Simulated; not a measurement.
# NH3 on Ta(110), longbridge start, 2x2 cell: photoemission fingerprints

Wanted: core-level shifts and unfolded surface bands for NH3 on Ta(110), longbridge start, 2x2 cell. Spin–orbit coupling is left out of the bands throughout.

Program: an electronic-structure code. Level of theory: DFT, PBE, plane-wave PAW, default files, scalar-relativistic. Results are calculated unless marked as measured.

## Step 1: Set-up

The cell holds 4 atoms: 4 Ta. Its edges and angles: a = 3.310 Å, b = 2.867 Å, c = 22.022 Å, α = 90.0°, β = 90.0°, γ = 54.7°. It derives from Ta. Vacuum lies along c.

## Step 2: The clean face

The clean face is the reference for what the added atoms change.

Contents of input.yaml:

```yaml
crystal:
  lattice:
    - [3.31, 0.0, 0.0]
    - [1.655, 2.3405234457, 0.0]
    - [0.0, 0.0, 22.0215703372]
  atoms:
    - { symbol: Ta, position: [0.0, 0.0, 0.659424833] }
    - { symbol: Ta, position: [0.5, 0.0, 0.553141611] }
    - { symbol: Ta, position: [0.0, 0.0, 0.446858389] }
    - { symbol: Ta, position: [0.5, 0.0, 0.340575167] }
kpoints:
  mp_grid: { grid: [16, 16, 1] }
scf:
  occupations: { method: fermi_dirac, width: 0.05 }
  n_extra_bands: 12
hamiltonian:
  xc: pbe
  pseudopotentials: { kind: paw }
output:
  forces: true
  write_potential: true
  volumetric_format: []
  dos:
    projected: true
    de: 0.05
    e_range: [-30, 12]
    method: { smearing: { sigma: 0.1, scheme: gaussian } }
efield:
  axis: 3
  dipole_correction: true
relax:
  f_tol: 0.03
  max_steps: 50
  constraints: [{ sites: [2, 3] }]
```

On the command line:

```
> dft run input.yaml --threads 8 --pin off --max-ram 20480MiB --backend cpu --events-out ev --progress --plain --runs-dir out
```

Numbers of over 12 decimals in the logs are rounded to 6 here.

What it wrote:

```text
scf.n_extra_bands = 12 over 26 filled bands (N_el = 52.0): the run solves 38 bands
Engine: dft, aarch64-unknown-linux-gnu
Pseudopotentials: kind: paw
Pseudopotential: Ta, paw, valence charge 13, recommended cutoff 420 eV (normal), Ta.paw
Functional definition: PBE
  parameter kappa = 0.804
  parameter beta = 0.066725
  exchange = pbe_x(kappa = kappa, mu = beta*pi^2/3)
  correlation = pbe_c(beta = beta)
Crystal: 4 atoms, lattice volume = 170.604 Å³
Basis set: ecut = 420 eV, 3347 PW (Γ), exchange–correlation on 48×40×300 points (8 copies of the dense FFT grid, shifted against one another)
Bands: 38, of which v1, the nominal top of the filled ones, is band 26 counted from 1 (25 counted from 0)
Symmetry: 4 space group operations
k-points: 73 of 256
Non-local potential: Ta, projectors of the file, l = 0: 3, l = 1: 2, l = 2: 2, l = 3: 1
PAW form: soft (Blöchl's): semilocal exchange-correlation on the pseudo side does not see the compensation charge
PAW one-centre angular grid: Ta, 590 points (default); XC on 64 Gauss nodes
Initial density: superposition of atomic densities (neutral atoms: chi_scale 0, normalization atom), corrected by the library's trained network
Initial wavefunctions: pseudopotential atomic-orbital guess
Functional: x = pbe(κ = 0.804, μ = 0.219515), c = pbe(β = 0.066725)
SCF iter   1: F=—  HF=-39726.741260 eV  |F-HF|=—  |Δ(HF+E_count)|=         —  Δρ=5.89e-3  dr2=1.22e0  ethr=1.77e-3  p=0.000 e·Å  D=1.55e-13 V/Å  ΔV_dip=-0.00 eV  dr2_dipole=2.81e-6  V_vac-E_F(+/−)=5.02/5.02 eV  ⟨swp⟩=6.7  Hψ=12199  notcnv=0  defer=47
efield: sawtooth ramp at fractional position 0.9500 (placed from the atoms, in the widest stretch of the axis that holds none; the zero of the levels goes with the place), width 0.1000; the density the first Hamiltonian is built on has a dipole p = 0.000 e·Å; the dipole correction subtracts the counter field D = 1.55e-13 V/Å, which shifts the + side's vacuum level by -0.00 eV against the − side's; the planar-averaged density in the ramp window peaks in size at 4.4e-5 e/Å³
preconditioner: auto → LDOS  [metal: Δε(μ)=0.021 eV  Ē_g=5.208 eV  σ=0.050 eV  W_gap=0.10  n_scr=14 (ndim 8)  ℏωp=12.7 eV  f_vac=0.489  D(μ)=5.66/eV (n_scr^D=36)  β→1.0]
SCF iter   2: F=—  HF=-39726.702352 eV  |F-HF|=—  |Δ(HF+E_count)|=   3.89e-2  Δρ=1.70e-3  dr2=9.06e-3  ethr=1.77e-3  p=0.000 e·Å  D=5.84e-6 V/Å  ΔV_dip=-0.00 eV  dr2_dipole=1.32e-6  V_vac-E_F(+/−)=4.85/4.85 eV  ⟨swp⟩=1.0  Hψ=3362  notcnv=0  defer=119
SCF iter   3: F=—  HF=-39726.702121 eV  |F-HF|=—  |Δ(HF+E_count)|=   2.31e-4  Δρ=5.26e-4  dr2=2.55e-3  ethr=1.74e-5  p=-0.000 e·Å  D=-3.85e-7 V/Å  ΔV_dip=0.00 eV  dr2_dipole=7.76e-8  V_vac-E_F(+/−)=4.87/4.87 eV  ⟨swp⟩=2.9  Hψ=5469  notcnv=0  defer=279
SCF iter   4: F=—  HF=-39726.702024 eV  |F-HF|=—  |Δ(HF+E_count)|=   9.71e-5  Δρ=1.36e-4  dr2=1.07e-4  ethr=4.90e-6  p=0.000 e·Å  D=2.06e-6 V/Å  ΔV_dip=-0.00 eV  dr2_dipole=4.67e-12  V_vac-E_F(+/−)=4.86/4.86 eV  ⟨swp⟩=2.4  Hψ=3582  notcnv=0  defer=279
iter 5 did not close the SCF: its close was put off for the readings that it lacked (scf_convergence_deferred on its scf_iter line)
SCF iter   5: F=-39726.702034 eV  HF=-39726.702033 eV  |F-HF|=8.39e-7  |Δ(HF+E_count)|=   8.87e-6  Δρ=3.38e-5  dr2=3.20e-6  ethr=2.06e-7  p=0.000 e·Å  D=1.15e-6 V/Å  ΔV_dip=-0.00 eV  dr2_dipole=4.43e-11  V_vac-E_F(+/−)=4.85/4.85 eV  ⟨swp⟩=2.2  Hψ=3361  notcnv=0  defer=279
SCF iter   6: F=-39726.702035 eV  HF=-39726.702035 eV  |F-HF|=1.40e-7  |Δ(HF+E_count)|=   2.24e-6  Δρ=1.28e-5  dr2=6.56e-7  ethr=6.16e-9  p=0.000 e·Å  D=6.23e-7 V/Å  ΔV_dip=-0.00 eV  dr2_dipole=1.67e-11  V_vac-E_F(+/−)=4.85/4.85 eV  ⟨swp⟩=15.2  Hψ=24231  notcnv=0
SCF 1 converged in 6 iterations: F = -39726.702035 eV  dr2 = 6.56e-7
  greatest PAW one-centre occupation: 0.999 electrons in one spin orbital (limit 2), on the Ta atom at site 3 (counted from 0), in its partial waves of l = 0
relax step   1: F+E_penalty+E_count = -39726.70203505 eV  Δ(F+E_penalty+E_count) = +0.000e0 eV  max|allowed force component| = 4.476e-1 eV/Å  Δτ_max = 0.0000 Å  (6 SCF iters, dr2 threshold 2.25e-5 eV, accepted)
Initial density: handed on by an earlier stage of this run
Initial wavefunctions: those handed on with the density
iter 1 solved again at ethr=2.35e-3 eV; its pass at ethr=3.10e-3 eV (dr2=1.22e0 eV) is discarded
SCF iter   1: F=—  HF=-39726.781910 eV  |F-HF|=—  |Δ(HF+E_count)|=         —  Δρ=1.08e-2  dr2=1.17e0  ethr=2.35e-3  p=0.000 e·Å  D=4.37e-7 V/Å  ΔV_dip=-0.00 eV  dr2_dipole=4.43e-3  V_vac-E_F(+/−)=4.89/4.89 eV  ⟨swp⟩=1.0  Hψ=10552  notcnv=0  defer=236
efield: sawtooth ramp at fractional position 0.9500 (handed on by an earlier solve), width 0.1000; the density the first Hamiltonian is built on has a dipole p = 0.000 e·Å; the dipole correction subtracts the counter field D = 4.37e-7 V/Å, which shifts the + side's vacuum level by -0.00 eV against the − side's; the planar-averaged density in the ramp window peaks in size at 1.8e-5 e/Å³
preconditioner: auto → LDOS  [metal: Δε(μ)=0.003 eV  Ē_g=5.351 eV  σ=0.050 eV  W_gap=0.02  n_scr=14 (ndim 8)  ℏωp=12.7 eV  f_vac=0.497  D(μ)=5.15/eV (n_scr^D=20)  β→1.0]
SCF iter   2: F=—  HF=-39726.719536 eV  |F-HF|=—  |Δ(HF+E_count)|=   6.24e-2  Δρ=6.41e-3  dr2=3.17e-1  ethr=2.25e-3  p=0.015 e·Å  D=1.55e-2 V/Å  ΔV_dip=-0.34 eV  dr2_dipole=1.94e-3  V_vac-E_F(+/−)=4.50/4.84 eV  ⟨swp⟩=2.9  Hψ=4149  notcnv=0  defer=236
SCF iter   3: F=—  HF=-39726.683834 eV  |F-HF|=—  |Δ(HF+E_count)|=   3.57e-2  Δρ=1.89e-3  dr2=2.57e-2  ethr=6.10e-4  p=0.007 e·Å  D=6.93e-3 V/Å  ΔV_dip=-0.15 eV  dr2_dipole=1.18e-3  V_vac-E_F(+/−)=4.71/4.86 eV  ⟨swp⟩=3.2  Hψ=5026  notcnv=0  defer=265
SCF iter   4: F=—  HF=-39726.680060 eV  |F-HF|=—  |Δ(HF+E_count)|=   3.77e-3  Δρ=4.25e-4  dr2=6.83e-4  ethr=4.94e-5  p=0.007 e·Å  D=7.51e-3 V/Å  ΔV_dip=-0.17 eV  dr2_dipole=3.01e-5  V_vac-E_F(+/−)=4.70/4.86 eV  ⟨swp⟩=2.7  Hψ=4707  notcnv=0  defer=268
SCF iter   5: F=—  HF=-39726.680083 eV  |F-HF|=—  |Δ(HF+E_count)|=   2.28e-5  Δρ=1.24e-4  dr2=8.34e-5  ethr=1.31e-6  p=0.007 e·Å  D=7.48e-3 V/Å  ΔV_dip=-0.16 eV  dr2_dipole=1.08e-5  V_vac-E_F(+/−)=4.70/4.86 eV  ⟨swp⟩=2.2  Hψ=3340  notcnv=0  defer=268
SCF iter   6: F=—  HF=-39726.680099 eV  |F-HF|=—  |Δ(HF+E_count)|=   1.58e-5  Δρ=3.85e-5  dr2=1.88e-5  ethr=2.41e-8  p=0.007 e·Å  D=7.30e-3 V/Å  ΔV_dip=-0.16 eV  dr2_dipole=6.77e-6  V_vac-E_F(+/−)=4.70/4.86 eV  ⟨swp⟩=19.3  Hψ=25524  notcnv=0
SCF iter   7: F=-39726.680101 eV  HF=-39726.680102 eV  |F-HF|=9.11e-7  |Δ(HF+E_count)|=   2.76e-6  Δρ=1.30e-5  dr2=1.50e-6  ethr=2.41e-8  p=0.007 e·Å  D=7.23e-3 V/Å  ΔV_dip=-0.16 eV  dr2_dipole=4.41e-8  V_vac-E_F(+/−)=4.70/4.86 eV  ⟨swp⟩=12.6  Hψ=20716  notcnv=0
SCF 2 converged in 7 iterations: F = -39726.680101 eV  dr2 = 1.50e-6
  greatest PAW one-centre occupation: 1.000 electrons in one spin orbital (limit 2), on the Ta atom at site 0 (counted from 0), in its partial waves of l = 0
relax step   2: F+E_penalty+E_count = -39726.68010080 eV  Δ(F+E_penalty+E_count) = +2.193e-2 eV  max|allowed force component| = 8.236e-1 eV/Å  Δτ_max = 0.1931 Å  (7 SCF iters, dr2 threshold 1.25e-5 eV, rejected (line search))
iter 1 solved again at ethr=7.51e-4 eV; its pass at ethr=3.10e-3 eV (dr2=3.90e-1 eV) is discarded
SCF iter   1: F=—  HF=-39726.755644 eV  |F-HF|=—  |Δ(HF+E_count)|=         —  Δρ=5.79e-3  dr2=3.75e-1  ethr=7.51e-4  p=0.007 e·Å  D=7.23e-3 V/Å  ΔV_dip=-0.16 eV  dr2_dipole=4.91e-4  V_vac-E_F(+/−)=4.68/4.84 eV  ⟨swp⟩=1.2  Hψ=9241  notcnv=0  defer=265
efield: sawtooth ramp at fractional position 0.9500 (handed on by an earlier solve), width 0.1000; the density the first Hamiltonian is built on has a dipole p = 0.007 e·Å; the dipole correction subtracts the counter field D = 7.23e-3 V/Å, which shifts the + side's vacuum level by -0.16 eV against the − side's; the planar-averaged density in the ramp window peaks in size at 9.4e-6 e/Å³
preconditioner: auto → LDOS  [metal: Δε(μ)=0.025 eV  Ē_g=5.245 eV  σ=0.050 eV  W_gap=0.12  n_scr=14 (ndim 8)  ℏωp=12.7 eV  f_vac=0.493  D(μ)=5.25/eV (n_scr^D=28)  β→1.0]
SCF iter   2: F=—  HF=-39726.734564 eV  |F-HF|=—  |Δ(HF+E_count)|=   2.11e-2  Δρ=3.31e-3  dr2=7.10e-2  ethr=7.21e-4  p=-0.003 e·Å  D=-2.66e-3 V/Å  ΔV_dip=0.06 eV  dr2_dipole=9.61e-3  V_vac-E_F(+/−)=4.92/4.86 eV  ⟨swp⟩=2.8  Hψ=3966  notcnv=0  defer=266
SCF iter   3: F=—  HF=-39726.725568 eV  |F-HF|=—  |Δ(HF+E_count)|=   9.00e-3  Δρ=1.04e-3  dr2=8.95e-3  ethr=1.37e-4  p=0.003 e·Å  D=3.09e-3 V/Å  ΔV_dip=-0.07 eV  dr2_dipole=6.76e-4  V_vac-E_F(+/−)=4.79/4.86 eV  ⟨swp⟩=2.5  Hψ=4672  notcnv=0  defer=270
SCF iter   4: F=—  HF=-39726.724444 eV  |F-HF|=—  |Δ(HF+E_count)|=   1.12e-3  Δρ=2.44e-4  dr2=4.43e-4  ethr=1.72e-5  p=0.003 e·Å  D=2.69e-3 V/Å  ΔV_dip=-0.06 eV  dr2_dipole=9.94e-5  V_vac-E_F(+/−)=4.80/4.86 eV  ⟨swp⟩=2.1  Hψ=3340  notcnv=0  defer=270
SCF iter   5: F=—  HF=-39726.724443 eV  |F-HF|=—  |Δ(HF+E_count)|=   8.04e-7  Δρ=8.28e-5  dr2=4.48e-5  ethr=8.52e-7  p=0.003 e·Å  D=2.77e-3 V/Å  ΔV_dip=-0.06 eV  dr2_dipole=2.73e-6  V_vac-E_F(+/−)=4.80/4.86 eV  ⟨swp⟩=2.0  Hψ=3333  notcnv=0  defer=270
SCF iter   6: F=—  HF=-39726.724334 eV  |F-HF|=—  |Δ(HF+E_count)|=   1.09e-4  Δρ=1.98e-5  dr2=1.98e-6  ethr=8.62e-8  p=0.003 e·Å  D=2.92e-3 V/Å  ΔV_dip=-0.06 eV  dr2_dipole=5.16e-7  V_vac-E_F(+/−)=4.80/4.86 eV  ⟨swp⟩=2.0  Hψ=3535  notcnv=0  defer=270
SCF iter   7: F=—  HF=-39726.724334 eV  |F-HF|=—  |Δ(HF+E_count)|=   3.79e-7  Δρ=5.95e-6  dr2=1.71e-7  ethr=3.81e-9  p=0.003 e·Å  D=2.96e-3 V/Å  ΔV_dip=-0.07 eV  dr2_dipole=7.09e-9  V_vac-E_F(+/−)=4.80/4.86 eV  ⟨swp⟩=2.5  Hψ=4384  notcnv=0  defer=270
SCF iter   8: F=-39726.724334 eV  HF=-39726.724334 eV  |F-HF|=2.26e-9  |Δ(HF+E_count)|=   8.52e-8  Δρ=1.67e-6  dr2=1.80e-8  ethr=1.92e-10  p=0.003 e·Å  D=3.00e-3 V/Å  ΔV_dip=-0.07 eV  dr2_dipole=1.91e-11  V_vac-E_F(+/−)=4.79/4.86 eV  ⟨swp⟩=16.5  Hψ=21436  notcnv=0
SCF 3 converged in 8 iterations: F = -39726.724334 eV  dr2 = 1.80e-8
relax step   3: F+E_penalty+E_count = -39726.72433416 eV  Δ(F+E_penalty+E_count) = -2.230e-2 eV  max|allowed force component| = 2.027e-2 eV/Å  Δτ_max = 0.0955 Å  (8 SCF iters, accepted)
NSCF: frozen V_eff on 73 k-points
the band table was solved once a step of the walk had ended and its energy, with any forces and stress, was formed, with the checks that follow a solve (13878 applications of the Hamiltonian). They found nothing against the state; the energy, forces and stress were not computed again (output.eigenvalues in the input reference)
WARN: The output density's exchange-correlation potential varies sharply where the density is thin. Do not read a vacuum level from v_tot or v_xc, or from such a field of the output density. On a cell that repeats whose density bears no net charge and no dipole along the vacuum's axis use v_es (v_loc + v_h of the components); under efield.dipole_correction with no amplitude use v_es + v_field, which holds any externa [...]
SCF converged after 8 iterations
Free energy (F): -39726.724334 eV
Harris-Foulkes:  -39726.724334 eV  (|F-HF|=2.26e-9)
Internal energy: -39726.681452 eV  (E = F + TS)
E sigma→0 (E₀):  -39726.702893 eV
Entropy (-TS):   -0.042882 eV (-10.721 meV/atom)
Fermi energy:    5.290179 eV
Dipole field:    D = 0.002992 V/Å  (p = 0.002821 e·Å, saw-weighted, corrected)
Work function:   Φ+ = 4.7948 eV   Φ− = 4.8607 eV
Levels:          The Fermi level and band energies are counted from a zero that moves with the ramp; work functions are not
--- Per-component energies (eV) ---
  E_band       = -1113.534408
  E_kinetic    = 1457.861146
  E_local      = -42247.429408  (includes V_loc(G=0)·N_el)
  E_nonlocal   = 59.619798
  E_hartree    = 20439.310092
  E_xc         = -870.177074
  E_vxc        = -811.295176  (∫ρ·V_xc dr)
  E_paw        = -33585.911834  (= ΣΔE_a)
  E_vpaw       = -450.894263  (= ΣTr[D̂ρ^β])
  E_aug_tail   = 0.000572  (compensation charges beyond the density's cutoff)
  E_efield     = 0.000004  (sawtooth field / dipole correction)
  E_vefield    = 0.003661  (∫n·V_field dr)
  E_ewald      = 15020.045251
  E_smearing   = -0.042882  (= −TS)
  E_closure    = -0.000000  (closes the sum)
  Σ components = -39726.724334   (vs F -39726.724334, Δ=0.00e0)
--- Forces (eV/Å), atoms counted from 1 ---
  atom   1  Ta     0.00000000     0.00000000     0.02027356
  atom   2  Ta     0.00000000    -0.00000000    -0.01148253
  atom   3  Ta     0.00000000    -0.00000000    -0.46748629
  atom   4  Ta     0.00000000     0.00000000     0.45872247
  max |Σ_I F_I| component: 2.72e-5 eV/Å
--- Band table (eV; the first three rows and the last of 73) ---
  k-point 0: bands = [... 22 lower, 4.7882, 5.0032, 5.1144, 5.6802, 5.7221, 5.8677, 6.3114, 6.5660, ... 8 higher]
  k-point 1: bands = [... 22 lower, 4.7965, 5.1463, 5.1564, 5.6066, 5.8198, 5.8825, 6.2195, 6.2712, ... 8 higher]
  k-point 2: bands = [... 22 lower, 4.8581, 5.0399, 5.3916, 5.5289, 5.6027, 5.9124, 6.0532, 6.3325, ... 8 higher]
  k-point 72: bands = [... 22 lower, 4.0229, 4.4821, 4.5083, 4.6812, 5.4757, 5.5239, 5.7528, 7.5447, ... 8 higher]
--- Relaxed structure (3 steps of the walk, 2 accepted, 0 SCFs on fresh bases) ---
  F+E_penalty+E_count = -39726.72433416 eV   max|allowed force component| = 2.027e-2 eV/Å
  atoms:
    - { symbol: Ta, position: [1.1327938433639588e-18, -2.2655876867279176e-18, 0.655087] }
    - { symbol: Ta, position: [0.5, 0, 0.553215] }
    - { symbol: Ta, position: [0.0, 0.0, 0.446858389] }
    - { symbol: Ta, position: [0.5, 0.0, 0.340575167] }
```

Elapsed: 14 s, on 8 threads of Arm Neoverse V2, shared host; peak memory 0.86 GiB.

The steps of the relaxation:

```
step  energy less that of the first step (eV)  largest force component (eV/Å)
   1                                   0.0000                          0.4476
   2                                   0.0219                          0.8236
   3                                  -0.0223                          0.0203
```

Relaxation step 2 was tried and not accepted.

The run keeps the 4 symmetry operations that it works with, so distortions that break them were not tested.

The atoms that moved most (Å):

| atom | dx | dy | dz | length |
| --- | --- | --- | --- | --- |
| Ta1 | 0.000 | 0.000 | -0.096 | 0.096 |

This step gave:

| Item | Value |
| --- | --- |
| free energy | -39726.7243 eV |
| energy at zero smearing | -39726.7029 eV |
| smearing term TS | 0.04288 eV |
| Fermi energy | 5.290 eV |
| symmetry operations | 4 |
| zero of energy | Fermi level |
| share of occupied states in no projected shell | 0.018 of the occupied states in the window |
| DOS at the Fermi level | 5.109 states/eV/cell |
| work function, upper face | 4.795 eV |
| work function, lower face | 4.861 eV |

This run's widths, added to any smearing of the DOS itself: Gaussian 0.2 eV, Lorentzian 0.2 eV plus 0.05 an eV of depth. Table of intensity by binding energy, zero at the Fermi level; values in % of the maximum within 13 eV:

| binding energy (eV) | 21.2 eV | 150 eV | 1486.7 eV | 5414.7 eV | 9251.7 eV |
| --- | --- | --- | --- | --- | --- |
| -1.0 | 2.69 | 2.85 | 2.67 | 2.71 | 2.80 |
| -0.5 | 6.07 | 6.46 | 5.99 | 6.09 | 6.26 |
| 0.0 | 46.7 | 50.4 | 46.0 | 46.9 | 48.4 |
| 0.5 | 92.1 | 98.9 | 89.3 | 89.9 | 92.1 |
| 1.0 | 96.3 | 97.6 | 94.8 | 94.9 | 95.4 |
| 1.5 | 86.3 | 83.4 | 86.6 | 86.4 | 86.2 |
| 2.0 | 38.7 | 39.3 | 38.3 | 38.4 | 38.8 |
| 2.5 | 42.2 | 43.7 | 43.2 | 44.4 | 46.0 |
| 3.0 | 47.9 | 51.2 | 50.1 | 52.4 | 55.5 |
| 3.5 | 33.6 | 39.2 | 35.9 | 38.8 | 42.9 |
| 4.0 | 21.7 | 27.7 | 24.6 | 28.1 | 32.7 |
| 4.5 | 10.3 | 16.4 | 12.5 | 15.6 | 19.8 |
| 5.0 | 4.81 | 10.2 | 6.54 | 9.09 | 12.6 |
| 5.5 | 2.51 | 6.77 | 3.88 | 5.91 | 8.69 |
| 6.0 | 1.59 | 5.21 | 2.74 | 4.48 | 6.86 |
| 6.5 | 1.01 | 3.42 | 1.83 | 3.07 | 4.76 |
| 7.0 | 0.693 | 2.35 | 1.28 | 2.18 | 3.40 |
| 7.5 | 0.514 | 1.43 | 0.839 | 1.33 | 2.01 |
| 8.0 | 0.403 | 0.741 | 0.522 | 0.700 | 0.944 |
| 8.5 | 0.331 | 0.516 | 0.395 | 0.491 | 0.623 |
| 9.0 | 0.279 | 0.402 | 0.321 | 0.385 | 0.473 |

The planar mean, electrostatic potential oscillates, so the rows of the table below give means over windows of 1 Å about each position, cut where the curve ends. Its maxima inside the range that stand out by 2 % of the span (Å: eV): 8.7: -1.26, 11.0: -1.24, 13.4: -2.26. Its minima: 7.5: -19.7, 9.8: -19.5, 12.2: -19.5, 14.4: -19.6.

From the Fermi level. Planar mean, electrostatic potential against z; means over each step:

```
z (Å)  planar mean, electrostatic potential (eV)
    0                                       4.84
    1                                       4.86
    2                                       4.86
    3                                       4.86
    4                                       4.83
    5                                       4.58
    6                                       2.14
    7                                      -11.7
    8                                      -11.5
    9                                      -5.89
   10                                      -15.8
   11                                      -3.65
   12                                      -15.6
   13                                      -6.60
   14                                      -12.8
   15                                      -10.4
   16                                       2.50
   17                                       4.56
   18                                       4.77
   19                                       4.79
   20                                       4.79
   21                                       4.80
```

The spectra weight each projected shell by its atomic cross section (Dirac–Hartree–Slater) and angular factor, for unpolarised light with the analyser at 54.7° from the beam. Broadening, on top of any smearing of the DOS itself: a Gaussian of 0.2 eV and a Lorentzian of 0.2 eV plus 0.05 times the binding energy (full widths), Fermi edge at 77 K. Each atom is damped by exp[−depth/(λ cos θ)], θ = 75° from the normal, λ from the universal curve. The files freeze Ta 4f, so the spectra stop above those lines. Curves are cut 10 eV under the photon energy, above any shell that the free atom's threshold puts out of reach, or at the lower edge of the window: 9.2 eV at 21.2 eV, 9.2 eV at 150 eV, 9.2 eV at 1486.7 eV, 9.2 eV at 5414.7 eV and 9.2 eV at 9251.7 eV. Dipole terms alone, which is rough above 3 keV; no background, satellites or final-state effects.

How the area divides among the shells (%):

| shell | 21.2 eV | 150 eV | 1486.7 eV | 5414.7 eV | 9251.7 eV |
| --- | --- | --- | --- | --- | --- |
| Ta 6s | 0.1 | 12.0 | 3.9 | 9.1 | 15.5 |
| Ta 5d | 99.7 | 87.4 | 95.8 | 90.3 | 83.7 |

At the Fermi level the DOS is 5.11 states/eV a cell, and on the broadened curves Ta 5d holds 84 % of the total there.

[end of part 1 of 5]

[Logs are printed without paths, hosts, clocks, repeated set-up lines and the standing remarks that a program may print on its own settings, such as how far it seeks lower states.]

[Hosts, paths, dates, database ids (printed as entryN), source tags and the programs' standing remarks are cut or masked in the printed files.]

[Maps of the electrostatic potential energy from the program leave out the sawtooth potential of an applied field or a dipole correction, so their vacuum need not be flat; work functions include it.]
